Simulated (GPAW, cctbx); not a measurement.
# Reading charge transfer from structure factors

MgB2, P6/mmm (no. 191), a = 3.0754 Å, b = 3.0754 Å, c = 3.5083 Å, α = 90.00°, β = 90.00°, γ = 120.00°.

```
atom  mult.    x    y    z
 Mg1      1    0    0    0
  B1      2  1/3  2/3  1/2
```

The structure was built from the AlB2 structure type, with a starting volume within about 10 % of a database entry's, and then relaxed; it need not be the stable form.

Absolute values of the static structure factors of the conventional cell from DFT (PBE, GPAW) against free spherical atoms, in electrons:

```
hkl  d (Å)  free atoms  crystal
001  3.508        2.82     2.19
100  2.663        6.07     5.79
101  2.121       10.62    10.74
002  1.754       11.72    11.87
110  1.538       10.86    10.74
102  1.465        5.07     5.03
111  1.408        3.15     3.25
200  1.332        4.74     4.93
201  1.245        7.83     7.73
003  1.169        2.58     2.46
```

**Question.** Which way does charge move, and which reflections show it best?

Project each element's phase sum on the total phase. |F| rises if density moves to atoms that scatter in phase and falls if it moves to atoms that scatter against it; the rule is for low angles, since changes of shape take over beyond. Where all elements are in phase the terms compete, and the compactness of the donor's and the acceptor's density matters too.

| hkl | Mg in phase | B in phase | change (e) | (%) |
| --- | --- | --- | --- | --- |
| 001 | +1.0 | -2.0 | -0.62 | -22.1 |
| 100 | +1.0 | -1.0 | -0.27 | -4.5 |
| 101 | +1.0 | +1.0 | +0.12 | +1.2 |
| 002 | +1.0 | +2.0 | +0.14 | +1.2 |
| 110 | +1.0 | +2.0 | -0.13 | -1.2 |
| 102 | +1.0 | -1.0 | -0.04 | -0.7 |
| 111 | +1.0 | -2.0 | +0.10 | +3.2 |
| 200 | +1.0 | -1.0 | +0.19 | +4.1 |

Low-angle reflections that set elements apart and change by more than 0.05 e: 001 and 100. The signs fit a gain of density on B and a loss on Mg. The best witness is 001, -22.1 %, where B enters with -2.0. The real-space density agrees: Voronoi charges Mg +0.43, B -0.21 e. The shortest bond, B–B, has Δρ = +0.23 e/Å³ at its midpoint, a covalent bond charge.

Measured cost of the runs behind these results (MgB2), on shared hosts:

| program | run | level | atoms | k-mesh | cutoff | hardware | wall time |
| --- | --- | --- | --- | --- | --- | --- | --- |
| GPAW | relaxation | PBE | 3 | 7×7×5 | 670 eV | 4 MPI ranks of Arm Neoverse V1 | 11 s |
| GPAW | SCF and density | PBE | 3 | 9×9×7 | 550 eV | 4 MPI ranks of Arm Neoverse V1 | 6.8 s |
| cctbx | structure factors | – | – | – | – | 1 thread of Arm Neoverse V1 | 0.32 s |

Each time is that of one step. Some steps read the files of earlier runs, which need not all be listed here.

[Outputs are excerpts: Python notices, other lines and further rows are left out; steps that failed or that the build refused (PBEsol, TPSS) are not shown.]

[Logs are printed without paths, hosts, clocks, repeated set-up lines and the standing remarks that a program may print on its own settings, such as how far it seeks lower states.]
